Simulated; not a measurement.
## How many bands does the GW gap of MoSO (2H monolayer (Janus)) need?

How do accuracy and time trade against each other in G0W0 on MoSO (2H monolayer (Janus))?

Method: G0W0 on PBE, plane waves, PAW; PAW set soft_1.

## 1. Starting point

The cell holds 3 atoms: 1 Mo, 1 O and 1 S. Cell: a = 3.000 Å, b = 3.000 Å, c = 28.800 Å, α = 90.0°, β = 90.0°, γ = 120.0°. Vacuum lies along c.

The structure was relaxed with PBE. The runs that relaxed it are not among those shown. The Coulomb interaction is cut off across the vacuum.

## 2. 71 empty bands, screening to 27 eV

G0W0 replaces the xc potential by the self-energy, built once from these orbitals. Only a window of levels is corrected, while the sums run over the empty bands that the input names. This step takes PAW set soft_1 files.

Input file input.yaml:

```yaml
crystal:
  lattice:
    - [3.0000149636, 0.0, 0.0]
    - [-1.5000074818, 2.5980891702, 0.0]
    - [0.0, 0.0, 28.8]
  atoms:
    - { symbol: Mo, position: [0.3333333333, 0.6666666667, 0.5083329186] }
    - { symbol: O, position: [0.6666666667, 0.3333333333, 0.5482210235] }
    - { symbol: S, position: [0.6666666667, 0.3333333333, 0.4517789765] }
  periodic: [true, true, false]
kpoints:
  mp_grid: { grid: [6, 6, 1] }
hamiltonian:
  xc: pbe
  pseudopotentials: { kind: paw, paw: { folder: soft_1 } }
scf:
  occupations: { method: fixed }
gw:
  n_empty_bands: 71
  ecut_chi: 27.0
  qp_bands: [v2, c2]
  qp_kpoints: band_edges
  screening: { model: contour_deformation }
```

The run is started by

```bash
dft run input.yaml --threads 4 --pin off --max-ram 17510MiB --backend cpu --events-out ev --progress --plain --runs-dir out
```

Numbers of over 12 decimals in the logs are rounded to 6 here.

The program printed:

```text
Engine: dft, aarch64-unknown-linux-gnu
Pseudopotentials: kind: paw
Pseudopotential: Mo, paw, valence charge 14, recommended cutoff 420 eV (normal), soft_1/Mo.paw
Pseudopotential: O, paw, valence charge 6, recommended cutoff 420 eV (normal), soft_1/O.paw
Pseudopotential: S, paw, valence charge 6, recommended cutoff 420 eV (normal), soft_1/S.paw
Functional definition: PBE
  parameter kappa = 0.804
  parameter beta = 0.066725
  exchange = pbe_x(kappa = kappa, mu = beta*pi^2/3)
  correlation = pbe_c(beta = beta)
Crystal: 3 atoms, lattice volume = 224.476 Å³
Basis set: ecut = 420 eV, 4249 PW (Γ)
Bands: 17, of which v1, the nominal top of the filled ones, is band 13 counted from 1 (12 counted from 0)
Symmetry: 6 space group operations
Space group: P3m1 (ITA 156), of the structure as read, at distance tolerance 6.1e-5 Å
k-points: 7 of 36 (time reversal used)
Non-local potential: Mo, projectors of the file, l = 0: 3, l = 1: 2, l = 2: 2, l = 3: 1
Non-local potential: O, projectors of the file, l = 0: 2, l = 1: 2, l = 2: 1
Non-local potential: S, projectors of the file, l = 0: 2, l = 1: 2, l = 2: 1
PAW form: soft (Blöchl's): semilocal exchange-correlation on the pseudo side does not see the compensation charge
PAW one-centre angular grid: Mo, 590 points (default); XC on 64 Gauss nodes
PAW one-centre angular grid: O, 110 points (default); XC on 64 Gauss nodes
PAW one-centre angular grid: S, 110 points (default); XC on 64 Gauss nodes
Initial density: superposition of atomic densities (neutral atoms: chi_scale 0, normalization atom)
Initial wavefunctions: pseudopotential atomic-orbital guess
Functional: x = pbe(κ = 0.804, μ = 0.219515), c = pbe(β = 0.066725)
SCF iter   1: F=—  HF=-6430.265821 eV  |F-HF|=—  |Δ(HF+E_count)|=         —  Δρ=7.08e-2  dr2=1.43e1  ethr=3.10e-3  ⟨swp⟩=7.7  Hψ=834  notcnv=0  defer=13
preconditioner: auto → none  [insulator: Δε(μ)=2.001 eV  Ē_g=10.981 eV  n_scr=16 (ndim 8)  ℏωp=10.5 eV  f_vac=0.774  ε∞_Penn≈1.9]
SCF iter   2: F=—  HF=-6433.497527 eV  |F-HF|=—  |Δ(HF+E_count)|=    3.23e0  Δρ=1.35e-1  dr2=6.81e1  ethr=3.10e-3  ⟨swp⟩=6.9  Hψ=568  notcnv=0  defer=13  recentre
SCF iter   3: F=—  HF=-6428.097557 eV  |F-HF|=—  |Δ(HF+E_count)|=    5.40e0  Δρ=3.50e-2  dr2=7.25e0  ethr=3.10e-3  ⟨swp⟩=5.7  Hψ=500  notcnv=0  defer=11
SCF iter   4: F=—  HF=-6427.209993 eV  |F-HF|=—  |Δ(HF+E_count)|=   8.88e-1  Δρ=1.96e-2  dr2=1.15e0  ethr=3.10e-3  ⟨swp⟩=4.9  Hψ=326  notcnv=0  defer=13
SCF iter   5: F=—  HF=-6427.007389 eV  |F-HF|=—  |Δ(HF+E_count)|=   2.03e-1  Δρ=9.77e-3  dr2=7.74e-2  ethr=3.10e-3  ⟨swp⟩=3.6  Hψ=315  notcnv=0  defer=13
SCF iter   6: F=—  HF=-6426.997726 eV  |F-HF|=—  |Δ(HF+E_count)|=   9.66e-3  Δρ=2.36e-3  dr2=4.20e-2  ethr=2.98e-4  ⟨swp⟩=4.0  Hψ=293  notcnv=0  defer=14
SCF iter   7: F=—  HF=-6426.993221 eV  |F-HF|=—  |Δ(HF+E_count)|=   4.51e-3  Δρ=8.72e-4  dr2=4.10e-3  ethr=1.62e-4  ⟨swp⟩=2.3  Hψ=140  notcnv=0  defer=14
SCF iter   8: F=—  HF=-6426.993212 eV  |F-HF|=—  |Δ(HF+E_count)|=   9.15e-6  Δρ=2.56e-4  dr2=3.77e-4  ethr=1.58e-5  ⟨swp⟩=3.6  Hψ=284  notcnv=0  defer=14
SCF iter   9: F=—  HF=-6426.993191 eV  |F-HF|=—  |Δ(HF+E_count)|=   2.08e-5  Δρ=1.23e-4  dr2=3.88e-5  ethr=1.45e-6  ⟨swp⟩=3.4  Hψ=276  notcnv=0  defer=14
SCF iter  10: F=—  HF=-6426.993181 eV  |F-HF|=—  |Δ(HF+E_count)|=   1.08e-5  Δρ=3.00e-5  dr2=1.82e-6  ethr=1.49e-7  ⟨swp⟩=3.1  Hψ=245  notcnv=0  defer=14
SCF iter  11: F=—  HF=-6426.993180 eV  |F-HF|=—  |Δ(HF+E_count)|=   4.78e-7  Δρ=1.44e-5  dr2=5.52e-7  ethr=7.01e-9  ⟨swp⟩=3.4  Hψ=282  notcnv=0  defer=14
SCF iter  12: F=—  HF=-6426.993180 eV  |F-HF|=—  |Δ(HF+E_count)|=   6.50e-8  Δρ=6.23e-6  dr2=3.22e-7  ethr=2.12e-9  ⟨swp⟩=3.0  Hψ=209  notcnv=0  defer=14
SCF iter  13: F=-6426.993180 eV  HF=-6426.993180 eV  |F-HF|=7.67e-9  |Δ(HF+E_count)|=   3.32e-8  Δρ=1.36e-6  dr2=8.37e-9  ethr=3.85e-10  ⟨swp⟩=10.1  Hψ=805  notcnv=0
SCF 1 converged in 13 iterations: F = -6426.993180 eV  dr2 = 8.37e-9
  greatest PAW one-centre occupation: 0.999 electrons in one spin orbital (limit 2), on the Mo atom at site 0 (counted from 0), in its partial waves of l = 0
NSCF: frozen V_eff on 7 k-points
G₀W₀ screening: q 1/7
[... further progress lines ...]
SCF converged after 13 iterations
Free energy (F): -6426.993180 eV
Harris-Foulkes:  -6426.993180 eV  (|F-HF|=7.67e-9)
Internal energy: -6426.993180 eV  (E = F + TS)
E sigma→0 (E₀):  -6426.993180 eV
Fermi energy:    -5.797092 eV
--- Per-component energies (eV) ---
  E_band       = -610.349058
  E_kinetic    = 695.032790
  E_local      = -48305.126111  (includes V_loc(G=0)·N_el)
  E_nonlocal   = 233.637361
  E_hartree    = 23685.142896
  E_xc         = -336.587767
  E_vxc        = -393.601539  (∫ρ·V_xc dr)
  E_paw        = -3981.606073  (= ΣΔE_a)
  E_vpaw       = -210.581187  (= ΣTr[D̂ρ^β])
  E_aug_tail   = 0.000820  (compensation charges beyond the density's cutoff)
  E_ewald      = 21582.512904
  E_smearing   = -0.000000  (= −TS)
  E_closure    = -0.000000  (closes the sum)
  Σ components = -6426.993180   (vs F -6426.993180, Δ=0.00e0)
--- Band table (eV; the first three rows and the last of 7) ---
  k-point 0: bands = [... 9 lower, -9.0323, -8.0048, -8.0048, -5.7971, -3.7557, -3.7557, -3.1656, -3.1656]
  k-point 1: bands = [... 9 lower, -9.4229, -8.3356, -8.2978, -6.3447, -4.0061, -3.7560, -3.4924, -2.8113]
  k-point 2: bands = [... 9 lower, -10.5019, -8.5617, -8.1978, -7.1881, -4.0529, -3.8591, -2.8709, -2.0517]
  k-point 6: bands = [... 9 lower, -10.5547, -9.6028, -8.8156, -6.8360, -4.7091, -3.0231, -2.5168, -1.8232]
--- G₀W₀: contour deformation, 7 samples at zero and on the imaginary axis and 2 off it, 36 q-points, 71 empty bands' worth ---
  eigenvalues of the whole cell's RPA ε∞ on this k-mesh (on a slab, of 1 + 4πα/V) = 1.1438, 3.6966, 3.6966; static W/v taken at q = 0 is 0.488390
  bands read: the sum over 84 bands ends inside a degenerate multiplet in 1 slot, whose members it reads at an even weight; the widest, k=0: bands 84 to 85 (counted from 1) at 1/2 each
  gw.qp_kpoints: band_edges: 6 of 7 stored k-points solved, in 1 pass; an edge of the gap read off the rows below is read off those points alone
    valence top: of the k-points left out ik 5 came nearest to being solved in a further pass, in band 13 (counted from 1, as in the quasiparticle table): it holds the edge there only if its correction is more favourable than any solved in that band by at least 0.978 eV; those differ by 0.340 eV
    conduction bottom: of the k-points left out ik 5 came nearest to being solved in a further pass, in band 14 (counted from 1, as in the quasiparticle table): it holds the edge there only if its correction is more favourable than any solved in that band by at least 0.399 eV; those differ by 0.147 eV
  `?` marks the rows in doubt; gw_qp.tsv's column doubts and the gw_qp event give each row's grounds
    ik  band        ε_KS         Σx   Σc(E_QP)       V_xc       Z   E_QP_lin       E_QP  E_QP is
     0    12     -8.0048   -21.1027     2.3193   -19.2577  0.7262    -7.5362    -7.5304  root
     0    13     -5.7971   -21.3376     1.7464   -19.9978  0.7257    -5.3935    -5.3905  root
     0    14     -3.7557   -16.6887    -3.6059   -21.7103  0.7241    -2.2537    -2.3400  root
     0    15     -3.7557   -16.6887    -3.6059   -21.7103  0.7241    -2.2537    -2.3400  root
     1    12     -8.2978   -20.5684     2.3789   -18.6265  0.7237    -7.8654    -7.8609  root
     1    13     -6.3447   -21.8748     2.0772   -20.2089  0.7224    -5.9369    -5.9333  root
     1    14     -4.0061   -14.4929    -3.4855   -19.2749  0.7323    -2.6409    -2.7096  root
     1    15     -3.7560   -16.2713    -3.3580   -20.9843  0.7221    -2.3178    -2.4008  root
     2    12     -8.1978   -20.6573     2.7156   -18.2353  0.7250    -7.9059    -7.9042  root
     2    13     -7.1881   -21.2430     2.3626   -19.2244  0.7164    -6.8474    -6.8442  root
     2    14     -4.0529   -14.6966    -3.6291   -19.6280  0.7264    -2.6767    -2.7508  root
     2    15     -3.8591   -16.3332    -3.6492   -21.4500  0.7224    -2.2921    -2.3914  root
     3    12     -7.9461   -20.8863     2.9234   -18.1510  0.7288    -7.7589    -7.7581  root
     3    13     -6.9204   -21.0049     2.2903   -18.9875  0.7243    -6.6494    -6.6475  root
     3    14     -3.8529   -15.5668    -3.9869   -20.9589  0.7155    -2.3469    -2.4477  root ?
     3    15     -3.6758   -17.0223    -4.0160   -22.6090  0.7160    -1.9799    -2.1050  root ?
     4    12     -8.2424   -20.0293     2.9326   -17.2034  0.7206    -8.1361    -8.1356  root
     4    13     -6.9824   -21.8453     2.3802   -19.8565  0.7190    -6.5949    -6.5910  root
     4    14     -4.2767   -14.5537    -3.3724   -19.2182  0.7341    -2.9209    -2.9845  root
     4    15     -3.6782   -15.7400    -3.7904   -20.9298  0.7163    -2.1794    -2.2789  root
     6    12     -8.8156   -22.7556     3.9502   -18.8000  0.6893    -8.8210    -8.8210  root
     6    13     -6.8360   -20.2551     1.4026   -19.4652  0.7313    -6.2306    -6.2232  root
     6    14     -4.7091   -16.5380    -3.1407   -21.1175  0.7273    -3.1953    -3.2702  root
     6    15     -3.0231   -14.0651    -4.0440   -19.4439  0.7192    -1.6058    -1.6882  root
```

Wall time 11 s (4 threads of Arm Neoverse V2, shared host); peak memory 0.65 GiB; 35 s of CPU time.

Reading the cycles: dr2 is the Hartree energy of the density residual (eV), the measure of convergence; HF is the Harris–Foulkes estimate of the energy, which meets the free energy F at convergence.

Numbers from this step:

| Item | Value |
| --- | --- |
| bands summed | 84 |
| plane waves in the screening matrix | 91 |
| q-points in the mesh | 36 |
| G0W0 gap on the mesh | 2.120 eV |
| k of the valence top | 0, 0, 0 |
| k of the conduction bottom | 0.3333, 0.3333, 0 |
| starting gap on the mesh | 1.088 eV |
| Z at the valence top | 0.7257 |
| Z at the conduction bottom | 0.7273 |
| least direct G0W0 gap on the computed points | 2.953 eV |

The gap on the mesh goes from 1.09 eV to 2.12 eV, a correction of +1.03 eV. Between the two edge states, bare exchange in place of the xc potential would open the gap by 5.92 eV, and correlation takes back 4.89 eV.

## 3. 202 empty bands, screening to 54 eV

Another rung: the empty bands reach about as high as the screening cutoff, so the two stay in balance.

Changes to input.yaml since step 2:

```diff
@@ -18,4 +18,4 @@
 gw:
-  n_empty_bands: 71
-  ecut_chi: 27.0
+  n_empty_bands: 202
+  ecut_chi: 54.0
   qp_bands: [v2, c2]
```

The program printed:

```text
[...]
Crystal: 3 atoms, lattice volume = 224.476 Å³
Basis set: ecut = 420 eV, 4249 PW (Γ)
Bands: 17, of which v1, the nominal top of the filled ones, is band 13 counted from 1 (12 counted from 0)
Symmetry: 6 space group operations
[...]
k-points: 7 of 36 (time reversal used)
[...]
SCF iter   1: F=—  HF=-6430.265821 eV  |F-HF|=—  |Δ(HF+E_count)|=         —  Δρ=7.08e-2  dr2=1.43e1  ethr=3.10e-3  ⟨swp⟩=7.7  Hψ=834  notcnv=0  defer=13
[...]
SCF iter  13: F=-6426.993180 eV  HF=-6426.993180 eV  |F-HF|=7.67e-9  |Δ(HF+E_count)|=   3.32e-8  Δρ=1.36e-6  dr2=8.37e-9  ethr=3.85e-10  ⟨swp⟩=10.1  Hψ=805  notcnv=0
SCF 1 converged in 13 iterations: F = -6426.993180 eV  dr2 = 8.37e-9
[...]
NSCF: frozen V_eff on 7 k-points
G₀W₀ screening: q 1/7
[... further progress lines ...]
SCF converged after 13 iterations
Free energy (F): -6426.993180 eV
[...]
Internal energy: -6426.993180 eV  (E = F + TS)
E sigma→0 (E₀):  -6426.993180 eV
Fermi energy:    -5.797092 eV
[...]
--- Band table (eV; the first three rows and the last of 7) ---
  k-point 0: bands = [... 9 lower, -9.0323, -8.0048, -8.0048, -5.7971, -3.7557, -3.7557, -3.1656, -3.1656]
  k-point 1: bands = [... 9 lower, -9.4229, -8.3356, -8.2978, -6.3447, -4.0061, -3.7560, -3.4924, -2.8113]
  k-point 2: bands = [... 9 lower, -10.5019, -8.5617, -8.1978, -7.1881, -4.0529, -3.8591, -2.8709, -2.0517]
  k-point 6: bands = [... 9 lower, -10.5547, -9.6028, -8.8156, -6.8360, -4.7091, -3.0231, -2.5168, -1.8232]
[...]
0    12     -8.0048   -21.1027     1.9586   -19.2577  0.7166    -7.8920    -7.8912  root
     0    13     -5.7971   -21.3376     1.5341   -19.9978  0.7148    -5.6035    -5.6028  root
     0    14     -3.7557   -16.6887    -3.9109   -21.7103  0.7124    -2.5994    -2.6449  root
     0    15     -3.7557   -16.6887    -3.9109   -21.7103  0.7124    -2.5994    -2.6449  root
     1    12     -8.2978   -20.5684     2.0020   -18.6265  0.7155    -8.2379    -8.2378  root
     1    13     -6.3447   -21.8748     1.8525   -20.2089  0.7114    -6.1588    -6.1581  root
     1    14     -4.0061   -14.4929    -3.8093   -19.2749  0.7227    -3.0003    -3.0334  root
     1    15     -3.7560   -16.2713    -3.6706   -20.9843  0.7107    -2.6715    -2.7135  root
[...]
6    12     -8.8156   -22.7556     3.8755   -18.8000  0.6785    -8.8960    -8.8957  root
     6    13     -6.8360   -20.2551     0.9958   -19.4652  0.7223    -6.6309    -6.6301  root
     6    14     -4.7091   -16.5380    -3.5598   -21.1175  0.7182    -3.6534    -3.6894  root
     6    15     -3.0231   -14.0651    -4.3586   -19.4439  0.7096    -1.9614    -2.0029  root
```

Elapsed: 34 s, on 4 threads; peak memory 1.4 GiB; 2 min of CPU time.

Numbers from this step:

* bands summed: 215
* plane waves in the screening matrix: 197
* q-points in the mesh: 36
* G0W0 gap on the mesh: 1.913 eV
* k of the valence top: 0, 0, 0
* k of the conduction bottom: 0.3333, 0.3333, 0
* starting gap on the mesh: 1.088 eV
* Z at the valence top: 0.7148
* Z at the conduction bottom: 0.7182
* least direct G0W0 gap on the computed points: 2.941 eV

Against the run with 6×6×1 mesh, 71 empty bands, screening to 27 eV, PAW set soft_1 files, the gap moves by −0.21 eV.

## 4. 435 empty bands, screening to 90 eV

Changes to input.yaml since step 3:

```diff
@@ -17,5 +17,6 @@
   occupations: { method: fixed }
+  convergence: { dr2_threshold: 1.0e-10 }
 gw:
-  n_empty_bands: 202
-  ecut_chi: 54.0
+  n_empty_bands: 435
+  ecut_chi: 90.0
   qp_bands: [v2, c2]
```

The program printed:

```text
[...]
Crystal: 3 atoms, lattice volume = 224.476 Å³
Basis set: ecut = 420 eV, 4249 PW (Γ)
Bands: 17, of which v1, the nominal top of the filled ones, is band 13 counted from 1 (12 counted from 0)
Symmetry: 6 space group operations
[...]
k-points: 7 of 36 (time reversal used)
[...]
1    15     -3.7560   -16.2713    -3.8988   -20.9844  0.7056    -2.9188    -2.9417  root
[...]
6    12     -8.8157   -22.7555     3.6944   -18.8000  0.6743    -9.0795    -9.0768  root
     6    13     -6.8360   -20.2551     0.7549   -19.4652  0.7183    -6.8710    -6.8709  root
     6    14     -4.7091   -16.5379    -3.7950   -21.1175  0.7124    -3.9064    -3.9246  root
     6    15     -3.0231   -14.0651    -4.5584   -19.4439  0.7052    -2.1776    -2.2027  root
[key lines of the parts left out:]
SCF converged after 15 iterations
Free energy (F): -6426.993180 eV
Fermi energy:    -5.797122 eV
```

Run time: 2.7 min. Hardware: 4 threads; peak memory 3.4 GiB; 9.3 min of CPU time.

Numbers from this step:

```
bands summed                                 : 448
plane waves in the screening matrix          : 447
G0W0 gap on the mesh                         : 1.880 eV
k of the valence top                         : 0, 0, 0
k of the conduction bottom                   : 0.3333, 0.3333, 0
starting gap on the mesh                     : 1.088 eV
least direct G0W0 gap on the computed points : 2.946 eV
```

Against the run with 6×6×1 mesh, 202 empty bands, screening to 54 eV, PAW set soft_1 files, the gap moves by −0.03 eV.

## 5. 799 empty bands, screening to 135 eV

Changes to input.yaml since step 4:

```diff
@@ -17,6 +17,5 @@
   occupations: { method: fixed }
-  convergence: { dr2_threshold: 1.0e-10 }
 gw:
-  n_empty_bands: 435
-  ecut_chi: 90.0
+  n_empty_bands: 799
+  ecut_chi: 135.0
   qp_bands: [v2, c2]
```

The program printed:

```text
[...]
Crystal: 3 atoms, lattice volume = 224.476 Å³
Basis set: ecut = 420 eV, 4249 PW (Γ)
Bands: 17, of which v1, the nominal top of the filled ones, is band 13 counted from 1 (12 counted from 0)
Symmetry: 6 space group operations
[...]
k-points: 7 of 36 (time reversal used)
[...]
1    15     -3.7560   -16.2713    -4.0578   -20.9843  0.7029    -3.0869    -3.1007  root
[...]
6    12     -8.8156   -22.7556     3.5327   -18.8000  0.6726    -9.2444    -9.2384  root
     6    13     -6.8360   -20.2551     0.5953   -19.4652  0.7162    -7.0315    -7.0306  root
     6    14     -4.7091   -16.5380    -3.9386   -21.1175  0.7087    -4.0566    -4.0682  root
     6    15     -3.0231   -14.0651    -4.6950   -19.4439  0.7037    -2.3231    -2.3393  root
[key lines of the parts left out:]
SCF converged after 13 iterations
Free energy (F): -6426.993180 eV
Fermi energy:    -5.797092 eV
```

Run time: 10 min. Hardware: 4 threads; peak memory 7.7 GiB; 39 min of CPU time.

Numbers from this step:

* bands summed: 812
* plane waves in the screening matrix: 769
* G0W0 gap on the mesh: 1.900 eV
* k of the valence top: 0, 0, 0
* k of the conduction bottom: 0.3333, 0.3333, 0
* starting gap on the mesh: 1.088 eV
* least direct G0W0 gap on the computed points: 2.961 eV

Against the run with 6×6×1 mesh, 435 empty bands, screening to 90 eV, PAW set soft_1 files, the gap moves by +0.020 eV.

(Continued in part 2 of 2.)

[Paths, hosts, dates, memory and timing lines, banners, echoed tables and standing remarks are left out of the program output.]

[Logs are printed without paths, hosts, clocks, repeated set-up lines and the standing remarks that a program may print on its own settings, such as how far it seeks lower states.]

[Runs of the session that timed out or met a known fault of the program may be left out.]

[Cells called generated may have been cut or substituted from an entry of the Crystallography Open Database or the Materials Project.]

[Hosts, paths, dates, database ids (printed as entryN), source tags and the programs' standing remarks are cut or masked in the printed files.]
